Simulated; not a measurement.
# A HfS2/SnS2 heterostructure: alignment and tunnelling, part 3 of 4

Wanted: offsets, T(E) and decay with thickness for HfS2/SnS2. The lead is HfS2 1T layers and the layer set into it SnS2 1T layers, on a common net of side 3.655 Å (+0.7 % and -0.7 % against typed lattice constants near PBE's). Layer spacings come from each crystal relaxed along the normal on that net, and the joins take the mean spacing. The first steps treat the bulk crystals alone.

PBE+D3(BJ) DFT, plane waves, PAW files (the session's first sound run).

So far, slowest decay in the lead, at its filling level (Å⁻¹): step 6 (transmission through the layer, stack HfS2 12 / SnS2 3 …) 0.144.

**7. Transmission through the layer, stack HfS2 12 / SnS2 6, barrier thickness 11.66 Å**

Level of this step: PBE DFT, plane waves, PAW files; ballistic transmission by layer matching, the first crystal as both leads.

System of this step: HfS2 (12) / SnS2 (6). The cell holds 18 atoms: 12 S, 4 Hf and 2 Sn. Its edges and angles: a = 3.655 Å, b = 3.655 Å, c = 34.581 Å, α = 90.0°, β = 90.0°, γ = 120.0°. Regions: 0: HfS2, 12 atoms (8 S and 4 Hf); 1: SnS2, 6 atoms (4 S and 2 Sn). The structure's axis is c.

A thicker layer on the same net, with the same lead.

The input, input.yaml:

```yaml
crystal:
  lattice:
    - [3.655, 0.0, 0.0]
    - [-1.8275, 3.1653228508, 0.0]
    - [0.0, 0.0, 34.580523299]
  atoms:
    - { symbol: S, position: [0.3333333333, 0.6666666667, 0.0] }
    - { symbol: Hf, position: [0.0, 0.0, 0.041454115] }
    - { symbol: S, position: [0.6666666667, 0.3333333333, 0.08290823] }
    - { symbol: S, position: [0.3333333333, 0.6666666667, 0.1657060686] }
    - { symbol: Hf, position: [0.0, 0.0, 0.2071601836] }
    - { symbol: S, position: [0.6666666667, 0.3333333333, 0.2486142986] }
    - { symbol: S, position: [0.3333333333, 0.6666666667, 0.3314121373] }
    - { symbol: Hf, position: [0.0, 0.0, 0.3728662523] }
    - { symbol: S, position: [0.6666666667, 0.3333333333, 0.4143203672] }
    - { symbol: S, position: [0.3333333333, 0.6666666667, 0.4971182059] }
    - { symbol: Hf, position: [0.0, 0.0, 0.5385723209] }
    - { symbol: S, position: [0.6666666667, 0.3333333333, 0.5800264359] }
    - { symbol: S, position: [0.3333333333, 0.6666666667, 0.6628231571] }
    - { symbol: Sn, position: [0.0, 0.0, 0.7057192866] }
    - { symbol: S, position: [0.6666666667, 0.3333333333, 0.748615416] }
    - { symbol: S, position: [0.3333333333, 0.6666666667, 0.8314110199] }
    - { symbol: Sn, position: [0.0, 0.0, 0.8743071493] }
    - { symbol: S, position: [0.6666666667, 0.3333333333, 0.9172032787] }
kpoints:
  mp_grid: { grid: [8, 8, 1] }
scf:
  occupations: { method: fermi_dirac, width: 0.02585 }
  max_iter: 120
hamiltonian:
  xc: pbe
output:
  eigenvalues: true
  dos: { projected: true, e_range: [-5, 7], de: 0.05 }
  transmission:
    leads: [[4, 7]]
    kpoints: [[0.0, 0.0], [0.0, 0.5]]
    e_range: [-1.96, 2.44]
    de: 0.06
  write_potential: true
  write_density: true
  volumetric_format: npy
  elf: true
checkpoint:
  write: b6.run
  compress: false
  write_wavefunctions: false
```

Launch:

```sh
dft run input.yaml --threads 4 --pin off --max-ram 8192MiB --backend cpu --events-out ev --progress --plain --runs-dir out
```

Numbers of over 12 decimals in the logs are rounded to 6 here.

The program printed:

```text
[...]
Crystal: 18 atoms, lattice volume = 400.071 Å³
Basis set: ecut = 420 eV, 7675 PW (Γ)
Bands: 123, of which v1, the nominal top of the filled ones, is band 102 counted from 1 (101 counted from 0)
Symmetry: 12 space group operations
[...]
k-points: 10 of 64
[...]
SCF iter   1: F=—  HF=-85779.422070 eV  |F-HF|=—  |Δ(HF+E_count)|=         —  Δρ=1.40e-3  dr2=8.30e-3  ethr=1.77e-3  ⟨swp⟩=6.0  Hψ=4545  notcnv=0  defer=7
[...]
SCF iter   8: F=-85779.421937 eV  HF=-85779.421937 eV  |F-HF|=2.25e-8  |Δ(HF+E_count)|=   2.02e-7  Δρ=2.22e-6  dr2=3.79e-8  ethr=4.90e-11  ⟨swp⟩=9.0  Hψ=4513  notcnv=0
SCF 1 converged in 8 iterations: F = -85779.421937 eV  dr2 = 3.79e-8
[...]
transmission: 16 of 94 steps passed
transmission: 24 of 94 steps passed
[...]
transmission: 94 of 94 steps passed
SCF converged after 8 iterations
Free energy (F): -85779.421937 eV
[...]
Internal energy: -85779.421937 eV  (E = F + TS)
E sigma→0 (E₀):  -85779.421937 eV
Fermi energy:    9.003919 eV
[...]
--- Band table (eV; the first three rows and the last of 10) ---
  k-point 0: bands = [... 98 lower, 8.2730, 8.3156, 8.3156, 8.5413, 10.3310, 10.3310, 10.3465, 10.3465, ... 17 higher]
  k-point 1: bands = [... 98 lower, 8.0530, 8.0767, 8.2422, 8.5074, 10.3068, 10.3300, 10.3571, 10.3766, ... 17 higher]
  k-point 2: bands = [... 98 lower, 7.8396, 7.9948, 8.0405, 8.1385, 9.9829, 9.9947, 10.0191, 10.0410, ... 17 higher]
  k-point 9: bands = [... 98 lower, 7.1065, 7.2007, 7.5923, 7.6986, 10.3633, 10.7820, 10.8486, 10.8680, ... 17 higher]
--- Transmission ---
  basis      : 97 plane waves across, 47 finite elements along
  points     : 2, as listed
[...]
channels       : 0.000000e0 a spin
[...]
slowest decay  : 0.1439 /Å at (0.0000, 0.0000)
  junction   : crystal 0 to crystal 0, 10.03 to 38.88 Å
    transmission   : 0.000000e0 a spin
[...]
```

Elapsed: 15 s, on 4 threads of Arm Neoverse V2, shared host; peak memory 1.4 GiB; 58 s of CPU time.

This step gave:

* free energy: -85779.4219 eV
* Fermi energy: 9.004 eV
* potential step in the lower lead: 1.9 meV

One spin. Transmission, mean over the listed wavevectors against energy, zero at the Fermi level:

energy (eV), transmission, mean over the listed wavevectors and a bar:
```
    -1.96      0.586 ##################
    -1.78      0.520 ################
    -1.66      0.919 ############################
    -1.60      0.988 ##############################
    -1.48      0.919 ############################
    -1.36      0.856 ##########################
    -1.18      0.467 ##############
    -1.06      0.448 ##############
    -0.88      0.397 ############
    -0.76      0.343 ##########
    -0.58      0.215 #######
    -0.46      0.097 ###
    -0.28      0.000 
    -0.16      0.000 
     0.02      0.000 
     0.14      0.000 
     0.32      0.000 
     0.44      0.000 
     0.62      0.022 #
     0.74      0.000 
     0.92      0.000 
     1.04      0.000 
     1.22      0.000 
     1.34      0.000 
     1.52      0.000 
     1.64      0.000 
     1.82      0.000 
     1.94      0.000 
     2.12      0.090 ###
     2.24      0.447 ##############
     2.42      0.000
```

Projected DOS an atom over height of the atomic layer and energy from the Fermi level. Layers: Hf S S Hf S S Hf S S Hf S S Sn S S Sn S S; projections on atoms miss part of the total, and the computed bands can run out at the top of the range; a column is the mean of 2 neighbouring layers, the last of those left over.

Ten even steps from '_' (0.00 states/eV) to '@' (2.10 states/eV), each cell a mean:
```
__________________
@@@@..@@@@________
++++..++++________
----__----________
....__....__....__
====__====..::::..
====__====..::::..
....__....________
__________________
__________________
__________________
____..____..____..
....--....**++++**
::--++--::**====**
==--**--==++::::++
----++----==::::==
++++**++++++----++
****##****++----++
----==----==----==
====++======::::==
--::--::--::....::
------------::::--
```
Columns: height of the atomic layer (Å) from 2.15 to 33.1 (not evenly spaced); rows upwards: energy from the Fermi level (eV) from -4.97 to 3.83.

ELF in the ca plane at fractional y = 0.000, with atoms of Hf and Sn within 0.2 Å of it. It is the smooth field of the valence electrons, not physical close to the nuclei.

Ten even steps from '0' (0.00) to '9' (0.83), each cell a mean:
```
00000169997100000000122000221000000012200022
00123137874123100012333212333210001233321233
00367522222476410135653323356531013565432235
01589862125898620268875323578862026887532357
01689974237999720378886212588873027888621258
01689973236899720278885323588872027888632257
01478741113687510157764323467751015776532346
00245324552244200023443222344320002344322234
00011149996111000001222101222100000122210122
00000179998200000000122000221000000012200022
```
Columns run along c (16.0 Å, from fractional 0.45 to 0.92 of the cell), rows up along a (3.7 Å). Atoms in or near the plane, at fractional coordinates: Hf at (0.54, 0.00), Sn at (0.71, 0.00), Sn at (0.87, 0.00).

Electrostatic potential energy in the ca plane at fractional y = 0.000, with atoms of Hf and Sn within 0.2 Å of it. With pseudopotentials it is smooth inside the atoms' cores, unlike the true potential.

Ten even steps from '0' (-24 eV) to '9' (14 eV), each cell a mean:
```
99998610000589999999864999468999999986399945
99998741003789999999874454478999999997445447
99999875456889999999987555788999999998755578
99998888788888999998888888888899999888888888
99988888888888999998888999888899999888899988
99988888888888999998888888888899999888888888
99998877667889999999888767888999999988876788
99999853125789999999985444589999999998644458
99998620001689999999873787368999999987368746
99998610000589999999864999458999999986499955
```
Columns run along c (16.0 Å, from fractional 0.45 to 0.92 of the cell; values clipped at the 3rd and 97th percentile), rows up along a (3.7 Å). Atoms in or near the plane, at fractional coordinates: Hf at (0.54, 0.00), Sn at (0.71, 0.00), Sn at (0.87, 0.00).

Valence density in the ca plane at fractional y = 0.000, with atoms of Hf and Sn within 0.2 Å of it. It is the smooth field of the valence electrons, not physical close to the nuclei.

Ten steps, logarithmic in the rise over the least value, from '0' (0 e/Å³) to '9' (30 e/Å³), each cell a mean:
```
02689741000000000379973000000000147986200000
01366521000000000246641000000000125663100000
11122211100000001112211100000001112221110000
11111111110000011111111110000011111111111000
11100111110000111110011111000011111001111100
11100111110000111110011111000011111001111000
11111111100000011111111110000001111111111000
01244311000000001134431100000000113442100000
02578631000000000268862000000000136875100000
02699841000000000379973000000000148996200000
```
Columns run along c (16.0 Å, from fractional 0.00 to 0.46 of the cell), rows up along a (3.7 Å). Atoms in or near the plane, at fractional coordinates: Hf at (0.04, 0.00), Hf at (0.21, 0.00), Hf at (0.37, 0.00).

At the listed wavevectors the lead's channels close after -0.40 eV and open again at +0.56 eV (grid energies). At +0.76 eV, 0.2 eV over the upper of these grid energies, the mean transmission is 0, and at -0.60 eV it is 0.23. In the worse lead the potential repeats within 1.9 meV, which the program lets pass.

**8. Band offsets**

This step: Band offsets by the line-up of averaged potentials, PBE DFT, plane waves, PAW files.

The middles of both crystals in the thickest stack are taken as bulk-like. The averaged potential there ties each bulk run's band edges to one scale.

The input, align.yaml:

```yaml
offset:
  left: { bulk: { run: HfS2.run }, window: [6.208, 13.848], period: 5.7302 }
  right: { bulk: { run: SnS2.run }, window: [24.378, 30.208], period: 5.8299 }
  interface: { run: b6.run, axis: 3 }
```

Launch:

```sh
dft align-bands align.yaml -- --threads 4 --pin off
```

The program printed:

```text
valence offset -0.373 eV, conduction offset -0.027 eV (right less left)
  left: levels by pbe on the potential of pbe; from 6.21 to 13.85 Å its average varies by 0.0002 eV and climbs by -0.0000; the bulk's density to 0.00 %
  right: levels by pbe on the potential of pbe; from 24.38 to 30.21 Å its average varies by 0.0030 eV and climbs by +0.0002; the bulk's density to 0.00 %
  line-up +1.5314 eV
```

The job ended after 0.07 s (4 threads).

This step gave:

- valence-band offset: -0.3727 eV
- conduction-band offset: -0.02736 eV
- line-up of the mean potentials: 1.531 eV
- climb of the potential across the left window: -3.13e-7 eV
- climb of the potential across the right window: 1.67e-4 eV

The valence offset is -0.37 eV. Inside the windows the averaged potential varies by 0.003 eV at most, within the program's limit of 0.03 eV. By hand: the valence edge lies +3.246 eV from the mean potential in the first crystal and +1.342 eV in the second, and the means differ by +1.531 eV across the join, so the offset is (+1.342) − (+3.246) + (+1.531) = -0.373 eV.

**9. The alignment as a diagram**

This step: Band alignment, PBE DFT, plane waves, PAW files.

No new run: the edges on one scale.

The band alignment (eV, zero at the valence edge of the left side):

|  | conduction bottom | valence top |
| --- | --- | --- |
| HfS2 (PBE) | 0.92 | 0.00 |
| SnS2 (PBE) | 0.89 | -0.37 |

**10. Relaxing the interfaces**

This step: PBE+D3(BJ) DFT, plane waves, PAW files.

The stack is relaxed at a fixed cell, since the spacings at the joins were only estimated. The total length stays as laid. The atoms in the middle of the lead are held.

Edit input.yaml of step 7 so:

```diff
@@ -27,3 +27,3 @@
 scf:
-  occupations: { method: fermi_dirac, width: 0.02585 }
+  occupations: { method: fixed }
   max_iter: 120
@@ -31,17 +31,9 @@
   xc: pbe
+  dispersion: d3bj
 output:
-  eigenvalues: true
-  dos: { projected: true, e_range: [-5, 7], de: 0.05 }
-  transmission:
-    leads: [[4, 7]]
-    kpoints: [[0.0, 0.0], [0.0, 0.5]]
-    e_range: [-1.96, 2.44]
-    de: 0.06
-  write_potential: true
-  write_density: true
-  volumetric_format: npy
-  elf: true
-checkpoint:
-  write: b6.run
-  compress: false
-  write_wavefunctions: false
+  eigenvalues: false
+  forces: true
+relax:
+  f_tol: 0.03
+  max_steps: 40
+  constraints: [{ sites: [3, 4, 5, 6, 7, 8] }]
```

Launch:

```sh
dft run input.yaml --threads 4 --pin off --max-ram 8192MiB --backend cpu --events-out ev --progress --plain --runs-dir out
```

The program printed:

```text
settings of this run that can trade accuracy for cost: output.eigenvalues: false. Do not mix this run's numbers with those of runs without the same settings; the input reference describes each key
[...]
Crystal: 18 atoms, lattice volume = 400.071 Å³
Basis set: ecut = 420 eV, 7675 PW (Γ), exchange–correlation on 50×50×480 points (8 copies of the dense FFT grid, shifted against one another)
Bands: 123, of which v1, the nominal top of the filled ones, is band 102 counted from 1 (101 counted from 0)
Symmetry: 12 space group operations
[...]
k-points: 10 of 64
[...]
SCF iter   1: F=—  HF=-85785.398615 eV  |F-HF|=—  |Δ(HF+E_count)|=         —  Δρ=1.40e-3  dr2=8.34e-3  ethr=1.77e-3  ⟨swp⟩=4.9  Hψ=3800  notcnv=0  defer=157
[...]
SCF iter   6: F=-85785.399288 eV  HF=-85785.399288 eV  |F-HF|=2.76e-7  |Δ(HF+E_count)|=   4.90e-7  Δρ=1.54e-5  dr2=1.50e-6  ethr=2.82e-9  ⟨swp⟩=2.0  Hψ=3782  notcnv=0
SCF 1 converged in 6 iterations: F = -85785.399288 eV  dr2 = 1.50e-6
[...]
relax step   1: F+E_penalty+E_count = -85785.39928750 eV  Δ(F+E_penalty+E_count) = +0.000e0 eV  max|allowed force component| = 1.274e-2 eV/Å  Δτ_max = 0.0000 Å  (6 SCF iters, dr2 threshold 2.25e-5 eV, accepted)
[...]
SCF iter   4: F=-85785.399289 eV  HF=-85785.399289 eV  |F-HF|=1.15e-9  |Δ(HF+E_count)|=   3.02e-7  Δρ=1.23e-6  dr2=1.70e-8  ethr=4.90e-11  ⟨swp⟩=3.0  Hψ=4232  notcnv=0
SCF 2 converged in 4 iterations: F = -85785.399289 eV  dr2 = 1.70e-8
relax step   2: F+E_penalty+E_count = -85785.39928857 eV  Δ(F+E_penalty+E_count) = -1.068e-6 eV  max|allowed force component| = 1.253e-2 eV/Å  Δτ_max = 0.0000 Å  (4 SCF iters, accepted)
SCF converged after 4 iterations
Free energy (F): -85785.399289 eV
[...]
Internal energy: -85785.399289 eV  (E = F + TS)
E sigma→0 (E₀):  -85785.399289 eV
Fermi energy:    8.541257 eV
[...]
--- Forces (eV/Å), atoms counted from 1 ---
  atom   1  S      0.00000000    -0.00000000    -0.01253326
  atom   2  Hf     0.00000000     0.00000000     0.00963190
  atom   3  S     -0.00000000     0.00000000    -0.00007049
  atom   4  S      0.00000000    -0.00000000    -0.00058974
  atom   5  Hf     0.00000000     0.00000000     0.00029177
  atom   6  S      0.00000000     0.00000000     0.00041629
  atom   7  S      0.00000000    -0.00000000    -0.00041629
  atom   8  Hf    -0.00000000    -0.00000000    -0.00029177
  atom   9  S      0.00000000     0.00000000     0.00058974
  atom  10  S      0.00000000    -0.00000000     0.00007049
  atom  11  Hf    -0.00000000    -0.00000000    -0.00963190
  atom  12  S      0.00000000     0.00000000     0.01253326
  atom  13  S      0.00000000     0.00000000     0.01066976
  atom  14  Sn    -0.00000000     0.00000000    -0.00591487
  atom  15  S      0.00000000    -0.00000000     0.00083483
  atom  16  S      0.00000000     0.00000000    -0.00083483
  atom  17  Sn     0.00000000    -0.00000000     0.00591487
  atom  18  S      0.00000000    -0.00000000    -0.01066976
  max |Σ_I F_I| component: 3.70e-17 eV/Å
--- Relaxed structure (2 steps of the walk, 2 accepted, 0 SCFs on fresh bases) ---
  F+E_penalty+E_count = -85785.39928857 eV   max|allowed force component| = 1.253e-2 eV/Å
  atoms:
    - { symbol: S, position: [0.333333, 0.666667, -1.1111127835706902e-11] }
    - { symbol: Hf, position: [0.0, 0.0, 0.041454] }
    - { symbol: S, position: [0.666667, 0.333333, 0.082908] }
    - { symbol: S, position: [0.333333, 0.666667, 0.165706] }
    - { symbol: Hf, position: [0.0, 0.0, 0.207160] }
    - { symbol: S, position: [0.666667, 0.333333, 0.248614] }
    - { symbol: S, position: [0.333333, 0.666667, 0.331412] }
    - { symbol: Hf, position: [0.0, 0.0, 0.372866] }
    - { symbol: S, position: [0.666667, 0.333333, 0.414320] }
    - { symbol: S, position: [0.333333, 0.666667, 0.497118] }
    - { symbol: Hf, position: [0.0, 0.0, 0.538572] }
    - { symbol: S, position: [0.666667, 0.333333, 0.580026] }
    - { symbol: S, position: [0.333333, 0.666667, 0.662823] }
    - { symbol: Sn, position: [0.0, 0.0, 0.705719] }
    - { symbol: S, position: [0.666667, 0.333333, 0.748615] }
    - { symbol: S, position: [0.333333, 0.666667, 0.831411] }
    - { symbol: Sn, position: [0.0, 0.0, 0.874307] }
    - { symbol: S, position: [0.666667, 0.333333, 0.917203] }
[...]
```

Wall time 9.9 s (4 threads); peak memory 1.5 GiB; 39 s of CPU time.

Hardly anything moved in the relaxation; the energy changed by under 0.2 meV an atom.

Numbers from this step:

| Item | Value |
| --- | --- |
| free energy | -85785.3993 eV |
| Fermi energy | 8.541 eV |

The largest force component on a free atom ends at 0.013 eV/Å.

**11. T(E) with relaxed joins, stack HfS2 12 / SnS2 6, barrier thickness 11.66 Å**

This step: PBE DFT, plane waves, PAW files; ballistic transmission by layer matching, the first crystal as both leads.

T(E) again on the relaxed positions.

Edit input.yaml of step 10 so:

```diff
@@ -27,3 +27,3 @@
 scf:
-  occupations: { method: fixed }
+  occupations: { method: fermi_dirac, width: 0.02585 }
   max_iter: 120
@@ -31,9 +31,11 @@
   xc: pbe
-  dispersion: d3bj
 output:
-  eigenvalues: false
-  forces: true
-relax:
-  f_tol: 0.03
-  max_steps: 40
-  constraints: [{ sites: [3, 4, 5, 6, 7, 8] }]
+  eigenvalues: true
+  transmission:
+    leads: [[4, 7]]
+    kpoints: [[0.0, 0.0], [0.0, 0.5]]
+    e_range: [-1.96, 2.44]
+    de: 0.06
+  write_potential: true
+  write_density: true
+  volumetric_format: npy
```

The program printed:

```text
[...]
Crystal: 18 atoms, lattice volume = 400.071 Å³
Basis set: ecut = 420 eV, 7675 PW (Γ)
Bands: 123, of which v1, the nominal top of the filled ones, is band 102 counted from 1 (101 counted from 0)
Symmetry: 12 space group operations
[...]
k-points: 10 of 64
[...]
SCF iter   1: F=—  HF=-85779.422070 eV  |F-HF|=—  |Δ(HF+E_count)|=         —  Δρ=1.40e-3  dr2=8.30e-3  ethr=1.77e-3  ⟨swp⟩=6.0  Hψ=4545  notcnv=0  defer=7
[...]
SCF iter   8: F=-85779.421937 eV  HF=-85779.421937 eV  |F-HF|=2.25e-8  |Δ(HF+E_count)|=   2.02e-7  Δρ=2.22e-6  dr2=3.79e-8  ethr=4.90e-11  ⟨swp⟩=9.0  Hψ=4513  notcnv=0
SCF 1 converged in 8 iterations: F = -85779.421937 eV  dr2 = 3.79e-8
[...]
transmission: 16 of 94 steps passed
transmission: 24 of 94 steps passed
[...]
transmission: 94 of 94 steps passed
SCF converged after 8 iterations
Free energy (F): -85779.421937 eV
[...]
Internal energy: -85779.421937 eV  (E = F + TS)
E sigma→0 (E₀):  -85779.421937 eV
Fermi energy:    9.003919 eV
[...]
--- Band table (eV; the first three rows and the last of 10) ---
  k-point 0: bands = [... 98 lower, 8.2730, 8.3156, 8.3156, 8.5413, 10.3310, 10.3310, 10.3465, 10.3465, ... 17 higher]
  k-point 1: bands = [... 98 lower, 8.0530, 8.0767, 8.2422, 8.5074, 10.3068, 10.3300, 10.3571, 10.3766, ... 17 higher]
  k-point 2: bands = [... 98 lower, 7.8396, 7.9948, 8.0405, 8.1385, 9.9829, 9.9947, 10.0191, 10.0410, ... 17 higher]
  k-point 9: bands = [... 98 lower, 7.1065, 7.2007, 7.5923, 7.6986, 10.3633, 10.7820, 10.8486, 10.8680, ... 17 higher]
--- Transmission ---
  basis      : 97 plane waves across, 47 finite elements along
  points     : 2, as listed
[...]
channels       : 0.000000e0 a spin
[...]
slowest decay  : 0.1439 /Å at (0.0000, 0.0000)
  junction   : crystal 0 to crystal 0, 10.03 to 38.88 Å
    transmission   : 0.000000e0 a spin
[...]
```

It took 14 s on 4 threads; peak memory 1.4 GiB.

This step gave:

* free energy: -85779.4219 eV
* Fermi energy: 9.004 eV

(Part 3 of 4 ends here.)

[Logs are printed without paths, hosts, clocks, repeated set-up lines and the standing remarks that a program may print on its own settings, such as how far it seeks lower states.]

[Hosts, paths, dates, database ids (printed as entryN), source tags and the programs' standing remarks are cut or masked in the printed files.]
